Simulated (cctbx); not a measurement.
# Which space group?

Cell: a = 10.6370 Å, b = 10.6370 Å, c = 10.6370 Å, α = 90.00°, β = 90.00°, γ = 90.00°. Expected content of the cell: Co88 Al4 C24.

The data are simulated with cctbx, not measured: Ga Kα, λ = 1.3414 Å, to d = 0.8 Å, 70 % of the full sphere, strongest reflection 20000 counts, noise from counting, a 2 % proportional error and a noise floor of 2 counts (s.d.); no absorption.

A first pass over the reflections prints:

```text
6784 reflections to d = 0.802 A
centring   violations  <I/sigma> of those
    A          0 of  3387      0.0
    B          0 of  3366     -0.0
    C          0 of  3387      0.0
    I        712 of  3377      3.6
    R        995 of  4513      3.7
    F          0 of  5070      0.0
Laue class    unique    Rint  (classes that these axes allow; Friedel mates merged)
F m m m           359   0.026
F m -3            125   0.028
F m -3 m           90   0.029
space group    extra absences  I>4sigma  <I/sigma>
F 4 3 2                 0          0         -  acentric
F -4 3 m                0          0         -  acentric
F m -3 m                0          0         -  centric
Wilson B = 2.19 A^2   <|E^2-1|> = 0.734 (0.968 centric, 0.736 acentric)   E^2>4: 1.1 %
shell (A)         n   <I/sigma>
 6.14 - 1.53     19     75.9
 1.53 - 1.22     15     68.4
 1.22 - 1.06     12     82.3
 1.06 - 0.97     10     50.6
 0.97 - 0.90     13     62.4
 0.90 - 0.84      9     27.5
 0.84 - 0.80     12     60.8
```

**Question.** What are the lattice type, the Laue class and the likely space group?

The reflections that A, B, C and F centring forbids are absent (⟨I/σ⟩ near 0), so the lattice is F. F holds A, B and C together.

Rint stays low (0.026 to 0.029) up to F m -3 m, the highest class in these axes.

3 settings pass the absence test. No glide or screw absences show, which leaves F 4 3 2, F -4 3 m and F m -3 m.

⟨|E²−1|⟩ = 0.734 leans to a non-centrosymmetric structure. Here that hint misleads: the statistic assumes many like atoms on general positions, and few, heavy or special-position atoms break it. The Wilson B of 2.19 Å² means U ≈ 0.0277 Å².

The true group is Fm-3m (no. 225), Laue class m-3m, centrosymmetric. The tables only narrow the choice to the tied entries; cell content, site symmetry and trial solutions must settle it.

The model is made up (kin elements in a known structure type, no relaxation), so it says nothing on whether the phase exists.

Run time: 0.27 s on 1 thread of Arm Neoverse V2, shared host (cctbx, space-group search, AlCo22C6).

[Logs are printed without paths, hosts, clocks, repeated set-up lines and the standing remarks that a program may print on its own settings, such as how far it seeks lower states.]
